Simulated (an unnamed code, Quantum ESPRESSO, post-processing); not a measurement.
# Thickness dependence of 1T-TiS2, part 3 of 8

Wanted: polarisability and band edges of 1T-TiS2, layer by layer.

Quantum ESPRESSO 7.5; plane-wave DFT, PBE, GBRV ultrasoft pseudopotentials; geometry by the unnamed code with PAW datasets.

So far. Step 3 (Ground state, 1 layer: no field): The run needed 13 iterations to bring the estimated error under 1e-09 Ry; the largest force on any atom, held or free, is 0.01 eV/Å. Step 6 (Potential by pp.x, 1 layer): The slope in the vacuum is 0.100 eV/Å for an applied 0.10 V/Å, as it should be.

### Step 7. Bands along a path, 1 layer: no field

A bands run reads the converged density and follows the path given under K_POINTS.

File n1.f0.bands.in:

```
&control
  prefix = 'n1.f0.bands'
  outdir = './out'
  pseudo_dir = './pseudo'
  calculation = 'bands'
  tefield = .true.
  dipfield = .true.
/
&system
  ibrav = 0
  nat = 3
  ntyp = 2
  ecutwfc = 40
  ecutrho = 200
  occupations = 'smearing'
  smearing = 'fd'
  degauss = 0.004
  edir = 3
  emaxpos = 0.97
  eopreg = 0.04
  eamp = 0.0
  nbnd = 16
/
&electrons
  conv_thr = 1e-07
  mixing_beta = 0.4
  electron_maxstep = 120
  mixing_mode = 'local-TF'
/
ATOMIC_SPECIES
  S   32.0600  s_pbe_v1.4.uspp.F.UPF
  Ti  47.8670  ti_pbe_v1.4.uspp.F.UPF
CELL_PARAMETERS angstrom
  3.41649677293531 0.00000000000000 -0.00000000000000
  -1.70824838646765 2.95877299730953 -0.00000000000000
  -0.00000000000000 -0.00000000000000 20.11388289230000
ATOMIC_POSITIONS crystal
  S   0.666666666667 0.333333333333 0.429428710033
  Ti  0.000000000000 0.000000000000 0.500000031871
  S   0.333333333333 0.666666666667 0.570571258096
K_POINTS crystal_b
4
  0.0000000000 0.0000000000 0.0000000000 12
  0.5000000000 0.0000000000 0.0000000000 12
  0.3333333333 0.3333333333 0.0000000000 12
  0.0000000000 0.0000000000 0.0000000000 1
```

The run is started by

```sh
cp -r out/n1.f0.save out/n1.f0.bands.save
cp out/n1.f0.xml out/n1.f0.bands.xml
OMP_NUM_THREADS=1 mpirun -n 4 pw.x -nk 4 -in n1.f0.bands.in > n1.f0.bands.out
```

The program printed:

```text
[banner, memory and clock lines left out]
Program PWSCF v.7.5 starts

          URL

     Presently no symmetry can be used with electric field

     Atomic positions and unit cell read from directory:
     ./out/n1.f0.bands.save/

     G-vector sticks info

     bravais-lattice index     =            0
     lattice parameter (alat)  =       6.4562  a.u.
     unit-cell volume          =    1372.0982 (a.u.)^3
     number of atoms/cell      =            3
     number of atomic types    =            2
     number of electrons       =        24.00
     number of Kohn-Sham states=           16
     kinetic-energy cutoff     =      40.0000  Ry
     charge density cutoff     =     200.0000  Ry
     Exchange-correlation=  SLA  PW   PBX  PBC
                           (   1   4   3   4   0   0   0)

     celldm(1)=   6.456243  celldm(2)=   0.000000  celldm(3)=   0.000000
     celldm(4)=   0.000000  celldm(5)=   0.000000  celldm(6)=   0.000000

     crystal axes: (cart. coord. in units of alat)
               a(1) = (   1.000000   0.000000  -0.000000 )
               a(2) = (  -0.500000   0.866025  -0.000000 )
               a(3) = (  -0.000000  -0.000000   5.887283 )

     reciprocal axes: (cart. coord. in units 2 pi/alat)
               b(1) = (  1.000000  0.577350  0.000000 )
               b(2) = (  0.000000  1.154701  0.000000 )
               b(3) = (  0.000000  0.000000  0.169858 )

     PseudoPot. # 1 for S  read from file:
     ./pseudo/s_pbe_v1.4.uspp.F.UPF
     Pseudo is Ultrasoft + core correction, Zval =  6.0
     Generated by new atomic code, or converted to UPF format
     Using radial grid of  907 points,  6 beta functions with:
                l(1) =   0
                l(2) =   0
                l(3) =   1
                l(4) =   1
                l(5) =   2
                l(6) =   2
     Q(r) pseudized with  8 coefficients,  rinner =    1.300   1.300   1.300
                                                       1.300   1.300

     PseudoPot. # 2 for Ti read from file:
     ./pseudo/ti_pbe_v1.4.uspp.F.UPF
     Pseudo is Ultrasoft + core correction, Zval = 12.0
     Generated by new atomic code, or converted to UPF format
     Using radial grid of  851 points,  6 beta functions with:
                l(1) =   0
                l(2) =   0
                l(3) =   1
                l(4) =   1
                l(5) =   2
                l(6) =   2
     Q(r) pseudized with  6 coefficients,  rinner =    1.000   1.000   1.000
                                                       1.000   1.000

     atomic species   valence    mass     pseudopotential
     S                 6.00    32.06000     S ( 1.00)
     Ti               12.00    47.86700     Ti( 1.00)

     No symmetry found

   Cartesian axes

     site n.     atom                  positions (alat units)
         1        S      tau(   1) = (   0.5000000   0.2886751   2.5281683  )
         2        Ti     tau(   2) = (   0.0000000   0.0000000   2.9436416  )
         3        S      tau(   3) = (  -0.0000000   0.5773503   3.3591144  )

     number of k points=    37  Fermi-Dirac smearing, width (Ry)=  0.0040
                       cart. coord. in units 2pi/alat
        k(    1) = (   0.0000000   0.0000000   0.0000000), wk =   0.0540541
        k(    2) = (   0.0416667   0.0240563   0.0000000), wk =   0.0540541
        k(    3) = (   0.0833333   0.0481125   0.0000000), wk =   0.0540541
        k(    4) = (   0.1250000   0.0721688   0.0000000), wk =   0.0540541
        k(    5) = (   0.1666667   0.0962250   0.0000000), wk =   0.0540541
        k(    6) = (   0.2083333   0.1202813   0.0000000), wk =   0.0540541
        k(    7) = (   0.2500000   0.1443376   0.0000000), wk =   0.0540541
        k(    8) = (   0.2916667   0.1683938   0.0000000), wk =   0.0540541
        k(    9) = (   0.3333333   0.1924501   0.0000000), wk =   0.0540541
        k(   10) = (   0.3750000   0.2165064   0.0000000), wk =   0.0540541
        k(   11) = (   0.4166667   0.2405626   0.0000000), wk =   0.0540541
        k(   12) = (   0.4583333   0.2646189   0.0000000), wk =   0.0540541
        k(   13) = (   0.5000000   0.2886751   0.0000000), wk =   0.0540541
        k(   14) = (   0.4861111   0.3127314   0.0000000), wk =   0.0540541
        k(   15) = (   0.4722222   0.3367877   0.0000000), wk =   0.0540541
        k(   16) = (   0.4583333   0.3608439   0.0000000), wk =   0.0540541
        k(   17) = (   0.4444444   0.3849002   0.0000000), wk =   0.0540541
        k(   18) = (   0.4305556   0.4089564   0.0000000), wk =   0.0540541
        k(   19) = (   0.4166667   0.4330127   0.0000000), wk =   0.0540541
        k(   20) = (   0.4027778   0.4570690   0.0000000), wk =   0.0540541
        k(   21) = (   0.3888889   0.4811252   0.0000000), wk =   0.0540541
        k(   22) = (   0.3750000   0.5051815   0.0000000), wk =   0.0540541
        k(   23) = (   0.3611111   0.5292377   0.0000000), wk =   0.0540541
        k(   24) = (   0.3472222   0.5532940   0.0000000), wk =   0.0540541
        k(   25) = (   0.3333333   0.5773503   0.0000000), wk =   0.0540541
        k(   26) = (   0.3055556   0.5292377   0.0000000), wk =   0.0540541
        k(   27) = (   0.2777778   0.4811252   0.0000000), wk =   0.0540541
        k(   28) = (   0.2500000   0.4330127   0.0000000), wk =   0.0540541
        k(   29) = (   0.2222222   0.3849002   0.0000000), wk =   0.0540541
        k(   30) = (   0.1944444   0.3367877   0.0000000), wk =   0.0540541
        k(   31) = (   0.1666667   0.2886751   0.0000000), wk =   0.0540541
        k(   32) = (   0.1388889   0.2405626   0.0000000), wk =   0.0540541
        k(   33) = (   0.1111111   0.1924501   0.0000000), wk =   0.0540541
        k(   34) = (   0.0833333   0.1443376   0.0000000), wk =   0.0540541
        k(   35) = (   0.0555556   0.0962250   0.0000000), wk =   0.0540541
        k(   36) = (   0.0277778   0.0481125   0.0000000), wk =   0.0540541
        k(   37) = (   0.0000000   0.0000000   0.0000000), wk =   0.0540541

     Dense  grid:    65637 G-vectors     FFT dimensions: (  30,  30, 180)

     Smooth grid:    46731 G-vectors     FFT dimensions: (  25,  25, 160)

     Check: negative core charge=   -0.000001

     The potential is recalculated from file :
     ./out/n1.f0.bands.save/charge-density

     negative rho (up, down):  4.503E-03 0.000E+00

     Adding external electric field

     Computed dipole along edir(3) :
        Dipole               -0.0000 Ry au,         -0.0000 Debye
        Dipole field         -0.0000 Ry au,

        Potential amp.        0.0000 Ry
        Total length         36.4893 bohr

     Starting wfcs are   18 randomized atomic wfcs

     Band Structure Calculation
     Davidson diagonalization with overlap

     ethr =  4.17E-10,  avg # of iterations = 35.5

     End of band structure calculation

          k = 0.0000 0.0000 0.0000 (  5945 PWs)   bands (ev):

   -59.6623 -35.8899 -35.8396 -35.8396 -15.4776 -14.2572  -6.5154  -4.7213
    -4.7213  -3.3552  -1.9512  -1.9512  -1.5138  -1.5138  -0.8691   1.6494

          k = 0.0417 0.0241 0.0000 (  5925 PWs)   bands (ev):

   -59.6621 -35.8895 -35.8418 -35.8401 -15.4574 -14.2508  -6.4923  -4.7930
    -4.7138  -3.2939  -2.1864  -2.0950  -1.4167  -1.3735  -0.8267   1.5640

          k = 0.0833 0.0481 0.0000 (  5893 PWs)   bands (ev):

   -59.6615 -35.8882 -35.8481 -35.8415 -15.3977 -14.2319  -6.4238  -4.9703
    -4.6925  -3.1521  -2.6423  -2.3430  -1.3446  -1.1374  -0.7130   1.3559

          k = 0.1250 0.0722 0.0000 (  5907 PWs)   bands (ev):

   -59.6606 -35.8863 -35.8582 -35.8438 -15.3006 -14.2016  -6.3129  -5.1927
    -4.6609  -3.1802  -3.0036  -2.5934  -1.3500  -0.9110  -0.5735   1.1184

          k = 0.1667 0.0962 0.0000 (  5903 PWs)   bands (ev):

   -59.6594 -35.8838 -35.8712 -35.8468 -15.1697 -14.1617  -6.1650  -5.4211
    -4.6250  -3.7509  -2.9064  -2.8218  -1.4021  -0.7221  -0.4429   0.9360

          k = 0.2083 0.1203 0.0000 (  5903 PWs)   bands (ev):

   -59.6580 -35.8868 -35.8804 -35.8503 -15.0103 -14.1145  -5.9939  -5.6327
    -4.5925  -4.3170  -3.0157  -2.8982  -1.4820  -0.5844  -0.3354   0.8700

          k = 0.2500 0.1443 0.0000 (  5873 PWs)   bands (ev):

   -59.6565 -35.9028 -35.8773 -35.8540 -14.8299 -14.0628  -5.9021  -5.7431
    -4.8317  -4.5721  -3.1662  -2.9920  -1.5728  -0.5008  -0.2547   0.9407

          k = 0.2917 0.1684 0.0000 (  5877 PWs)   bands (ev):

   -59.6550 -35.9190 -35.8741 -35.8577 -14.6384 -14.0097  -6.0763  -5.6707
    -5.1738  -4.5701  -3.2690  -3.1699  -1.6581  -0.4631  -0.1956   1.1209

          k = 0.3333 0.1925 0.0000 (  5857 PWs)   bands (ev):

   -59.6536 -35.9341 -35.8711 -35.8612 -14.4484 -13.9582  -6.3316  -5.7893
    -5.1496  -4.5865  -3.3901  -3.3275  -1.7308  -0.4561  -0.1527   1.3610

          k = 0.3750 0.2165 0.0000 (  5858 PWs)   bands (ev):

   -59.6524 -35.9470 -35.8685 -35.8641 -14.2760 -13.9109  -6.6325  -5.9077
    -4.9924  -4.6145  -3.6025  -3.3526  -1.7906  -0.4644  -0.1252   1.5506

          k = 0.4167 0.2406 0.0000 (  5854 PWs)   bands (ev):

   -59.6514 -35.9568 -35.8665 -35.8664 -14.1393 -13.8697  -6.8993  -5.9620
    -4.8619  -4.6437  -3.7619  -3.3583  -1.8378  -0.4767  -0.1122   1.5907

          k = 0.4583 0.2646 0.0000 (  5834 PWs)   bands (ev):

   -59.6509 -35.9630 -35.8678 -35.8653 -14.0540 -13.8384  -7.0769  -5.9803
    -4.7938  -4.6651  -3.8458  -3.3566  -1.8696  -0.4862  -0.1089   1.6170

          k = 0.5000 0.2887 0.0000 (  5818 PWs)   bands (ev):

   -59.6507 -35.9651 -35.8683 -35.8649 -14.0258 -13.8259  -7.1389  -5.9837
    -4.7763  -4.6729  -3.8683  -3.3552  -1.8810  -0.4896  -0.1089   1.6261

          k = 0.4861 0.3127 0.0000 (  5838 PWs)   bands (ev):

   -59.6506 -35.9648 -35.8689 -35.8648 -14.0226 -13.8253  -7.1303  -5.9843
    -4.7746  -4.6777  -3.8683  -3.4064  -1.8446  -0.4880  -0.1130   1.5996

          k = 0.4722 0.3368 0.0000 (  5830 PWs)   bands (ev):

   -59.6506 -35.9639 -35.8707 -35.8647 -14.0130 -13.8234  -7.1046  -5.9862
    -4.7700  -4.6909  -3.8696  -3.5443  -1.7496  -0.4827  -0.1251   1.5272

          k = 0.4583 0.3608 0.0000 (  5830 PWs)   bands (ev):

   -59.6505 -35.9623 -35.8737 -35.8645 -13.9974 -13.8205  -7.0620  -5.9898
    -4.7659  -4.7086  -3.8759  -3.7360  -1.6232  -0.4732  -0.1451   1.4259

          k = 0.4444 0.3849 0.0000 (  5828 PWs)   bands (ev):

   -59.6503 -35.9602 -35.8777 -35.8642 -13.9766 -13.8165  -7.0030  -5.9955
    -4.7697  -4.7263  -3.9494  -3.8914  -1.4865  -0.4587  -0.1721   1.3147

          k = 0.4306 0.4090 0.0000 (  5844 PWs)   bands (ev):

   -59.6502 -35.9575 -35.8826 -35.8639 -13.9514 -13.8119  -6.9281  -6.0036
    -4.7989  -4.7391  -4.1506  -3.9200  -1.3517  -0.4392  -0.2051   1.2094

          k = 0.4167 0.4330 0.0000 (  5840 PWs)   bands (ev):

   -59.6500 -35.9543 -35.8882 -35.8635 -13.9232 -13.8069  -6.8380  -6.0144
    -4.8849  -4.7433  -4.2976  -3.9635  -1.2255  -0.4159  -0.2424   1.1220

          k = 0.4028 0.4571 0.0000 (  5836 PWs)   bands (ev):

   -59.6498 -35.9505 -35.8944 -35.8631 -13.8935 -13.8019  -6.7336  -6.0275
    -5.0446  -4.7363  -4.3665  -4.0218  -1.1118  -0.3915  -0.2813   1.0613

          k = 0.3889 0.4811 0.0000 (  5856 PWs)   bands (ev):

   -59.6496 -35.9464 -35.9010 -35.8628 -13.8640 -13.7972  -6.6162  -6.0423
    -5.2491  -4.7167  -4.3815  -4.0925  -1.0141  -0.3696  -0.3181   1.0330

          k = 0.3750 0.5052 0.0000 (  5840 PWs)   bands (ev):

   -59.6495 -35.9418 -35.9077 -35.8624 -13.8367 -13.7933  -6.4871  -6.0577
    -5.4642  -4.6852  -4.3733  -4.1711  -0.9362  -0.3541  -0.3478   1.0399

          k = 0.3611 0.5292 0.0000 (  5838 PWs)   bands (ev):

   -59.6493 -35.9369 -35.9143 -35.8622 -13.8138 -13.7906  -6.3483  -6.0726
    -5.6703  -4.6445  -4.3587  -4.2501  -0.8821  -0.3652  -0.3471   1.0812

          k = 0.3472 0.5533 0.0000 (  5844 PWs)   bands (ev):

   -59.6492 -35.9318 -35.9206 -35.8620 -13.7976 -13.7895  -6.2045  -6.0861
    -5.8539  -4.6030  -4.3469  -4.3165  -0.8530  -0.3677  -0.3490   1.1525

          k = 0.3333 0.5774 0.0000 (  5826 PWs)   bands (ev):

   -59.6492 -35.9264 -35.9264 -35.8619 -13.7904 -13.7904  -6.0974  -6.0974
    -5.9682  -4.5827  -4.3441  -4.3440  -0.8450  -0.3585  -0.3585   1.2466

          k = 0.3056 0.5292 0.0000 (  5856 PWs)   bands (ev):

   -59.6494 -35.9357 -35.9152 -35.8622 -13.8108 -13.7996  -6.2734  -6.1124
    -5.6996  -4.6390  -4.3812  -4.2324  -0.8614  -0.3930  -0.3340   1.0590

          k = 0.2778 0.4811 0.0000 (  5846 PWs)   bands (ev):

   -59.6498 -35.9408 -35.9039 -35.8632 -13.8868 -13.8203  -6.3629  -6.1176
    -5.3732  -4.6811  -4.4898  -4.0211  -0.8919  -0.4392  -0.3249   0.9220

          k = 0.2500 0.4330 0.0000 (  5826 PWs)   bands (ev):

   -59.6507 -35.9410 -35.8927 -35.8649 -14.0203 -13.8534  -6.3056  -6.1106
    -5.0664  -4.6675  -4.6365  -3.7718  -0.9450  -0.4931  -0.3044   0.8368

          k = 0.2222 0.3849 0.0000 (  5841 PWs)   bands (ev):

   -59.6518 -35.9359 -35.8823 -35.8673 -14.2029 -13.8982  -6.1124  -6.0822
    -4.9100  -4.7874  -4.4956  -3.5060  -1.0284  -0.5532  -0.2441   0.7914

          k = 0.1944 0.3368 0.0000 (  5845 PWs)   bands (ev):

   -59.6533 -35.9261 -35.8738 -35.8692 -14.4180 -13.9524  -6.0186  -5.8275
    -5.1313  -4.5922  -4.2683  -3.2462  -1.1144  -0.6158  -0.1753   0.7927

          k = 0.1667 0.2887 0.0000 (  5885 PWs)   bands (ev):

   -59.6550 -35.9123 -35.8747 -35.8633 -14.6467 -14.0126  -5.9084  -5.6673
    -5.1589  -4.4454  -3.9721  -3.0241  -1.1751  -0.6732  -0.1577   0.8687

          k = 0.1389 0.2406 0.0000 (  5907 PWs)   bands (ev):

   -59.6568 -35.8961 -35.8783 -35.8562 -14.8704 -14.0744  -5.8359  -5.7472
    -4.8556  -4.2775  -3.6263  -2.8801  -1.2057  -0.7236  -0.2175   1.0227

          k = 0.1111 0.1925 0.0000 (  5915 PWs)   bands (ev):

   -59.6585 -35.8819 -35.8792 -35.8502 -15.0736 -14.1331  -6.0553  -5.5379
    -4.6799  -3.8975  -3.2517  -2.8463  -1.2182  -0.7915  -0.3373   1.0280

          k = 0.0833 0.1443 0.0000 (  5899 PWs)   bands (ev):

   -59.6600 -35.8851 -35.8635 -35.8455 -15.2437 -14.1842  -6.2477  -5.2923
    -4.6620  -3.3460  -2.9587  -2.8354  -1.2310  -0.9214  -0.4932   1.0910

          k = 0.0556 0.0962 0.0000 (  5893 PWs)   bands (ev):

   -59.6612 -35.8877 -35.8508 -35.8422 -15.3715 -14.2237  -6.3938  -5.0348
    -4.6866  -3.1032  -2.7654  -2.4768  -1.2691  -1.1221  -0.6655   1.2998

          k = 0.0278 0.0481 0.0000 (  5923 PWs)   bands (ev):

   -59.6620 -35.8893 -35.8425 -35.8402 -15.4507 -14.2486  -6.4846  -4.8151
    -4.7115  -3.2753  -2.2420  -2.1396  -1.3778  -1.3587  -0.8127   1.5391

          k = 0.0000 0.0000 0.0000 (  5945 PWs)   bands (ev):

   -59.6623 -35.8899 -35.8396 -35.8396 -15.4776 -14.2572  -6.5154  -4.7213
    -4.7213  -3.3552  -1.9512  -1.9512  -1.5138  -1.5138  -0.8691   1.6494

     XML data file, pseudopotentials, collected wavefunctions

```

This step gave:

* dipole along the normal: 0 e·Å
* valence top, on the run's zero: -1.951 eV
* conduction bottom, on the run's zero: -1.881 eV
* gap by band count: 0.07020 eV

Band numbers count within the set of bands kept for display. The electronic bands at the labelled points (eV, zero at the highest filled level of the SCF mesh; v1 is the highest filled band, c1 the lowest empty one):

| point | v4 | v3 | v2 | v1 | c1 | c2 | c3 | c4 |
| --- | --- | --- | --- | --- | --- | --- | --- | --- |
| Γ | -2.77 | -1.40 | 0.00 | 0.00 | 0.44 | 0.44 | 1.08 | 3.60 |
| halfway | -2.88 | -2.62 | -1.21 | -1.04 | 0.38 | 1.45 | 1.70 | 2.89 |
| M | -2.83 | -2.72 | -1.92 | -1.40 | 0.07 | 1.46 | 1.84 | 3.58 |
| halfway | -2.93 | -2.79 | -2.35 | -2.01 | 0.73 | 1.54 | 1.71 | 3.07 |
| K | -4.02 | -2.63 | -2.39 | -2.39 | 1.11 | 1.59 | 1.59 | 3.20 |
| halfway | -3.21 | -2.49 | -2.02 | -1.07 | 0.78 | 1.28 | 1.79 | 2.82 |
| Γ | -2.77 | -1.40 | 0.00 | 0.00 | 0.44 | 0.44 | 1.08 | 3.60 |

The electronic bands as a text plot (rows in eV, shown from -5.2 to 2.7 only):

```
    2.6 |                                       ++
    2.2 |
    1.9 |           ++++++++++++++                ++++
    1.6 |      +++++++++++++++++++++++++++++++++++    ++++++
    1.3 | ++++++++                      ++      ++++++++++  ++++
    0.9 |+  +++                     ++++  ++++++++++++    ++++  +
    0.6 |+++++++++               +++                  +++++++++++
    0.3 |         +++++++++   +++
   -0.1 |***               +++                                ***
   -0.4 | ***                                               ****
   -0.7 |   *****                                         ****
   -1.1 |   **********                              **********
   -1.4 |*** **     ***********                   **    ****  ***
   -1.7 |      **       ***    **             ****    **
   -2.0 |                  ***********      **      **  **
   -2.4 |        *                 ***********    ******
   -2.7 |*******************************************    *********
   -3.0 |   *     **  *****        **         ******  **    **
   -3.4 |    ****   **               **     **      **    **
   -3.7 |        *******               *  **        ******
   -4.0 |        *****  **********************************
   -4.4 |   *****     **               ** ******          ****
   -4.7 |***            *           ***                       ***
   -5.0 |                ***********
         Γ                   M           K                      Γ
```

An edge by band count lies at the Fermi level or within reach of the smearing, so that band is partly filled.

Along this path the valence top lies at Γ and the conduction bottom at M.

### Step 8. Polarisability from the dipole between 0 and 0.1 V/A, 1 layer

This step gave:

* change of slope in the vacuum: 0.10000 eV/Å
* polarisability a cell: 3.873 Å³
* sheet polarisability 4πα/A: 4.815 Å

The change of the potential energy, second field less first by z:

z (Å), change of the potential energy, second field less first (eV) and a bar from the least value:
```
      0.0     -0.382 #######
      0.5     -0.714 
      1.0     -0.664 #
      1.5     -0.614 ##
      2.0     -0.564 ###
      2.5     -0.514 ####
      3.0     -0.464 #####
      3.5     -0.414 #######
      4.0     -0.364 ########
      4.5     -0.314 #########
      5.0     -0.264 ##########
      5.5     -0.214 ###########
      6.0     -0.165 ############
      6.5     -0.117 #############
      7.0     -0.072 ##############
      7.5     -0.036 ###############
      8.0     -0.014 ###############
      8.5     -0.006 ###############
      9.0     -0.003 ################
      9.5     -0.003 ################
     10.0      0.000 ################
     10.5      0.002 ################
     11.0      0.003 ################
     11.5      0.006 ################
     12.0      0.012 ################
     12.5      0.030 ################
     13.0      0.064 #################
     13.5      0.108 ##################
     14.0      0.155 ###################
     14.5      0.205 ####################
     15.0      0.254 #####################
     15.5      0.304 ######################
     16.0      0.354 #######################
     16.5      0.404 ########################
     17.0      0.454 #########################
     17.5      0.504 ###########################
     18.0      0.554 ############################
     18.5      0.604 #############################
     19.0      0.654 ##############################
     19.5      0.661 ##############################
     20.0     -0.177 ############
```

(Continued in part 4 of 8.)

[Logs are printed without paths, hosts, clocks, repeated set-up lines and the standing remarks that a program may print on its own settings, such as how far it seeks lower states.]

[Hosts, paths, dates, database ids (printed as entryN), source tags and the programs' standing remarks are cut or masked in the printed files.]

[Maps of the electrostatic potential energy from the unnamed code leave out the sawtooth potential of an applied field or a dipole correction, so their vacuum need not be flat; planar profiles and work functions include it.]
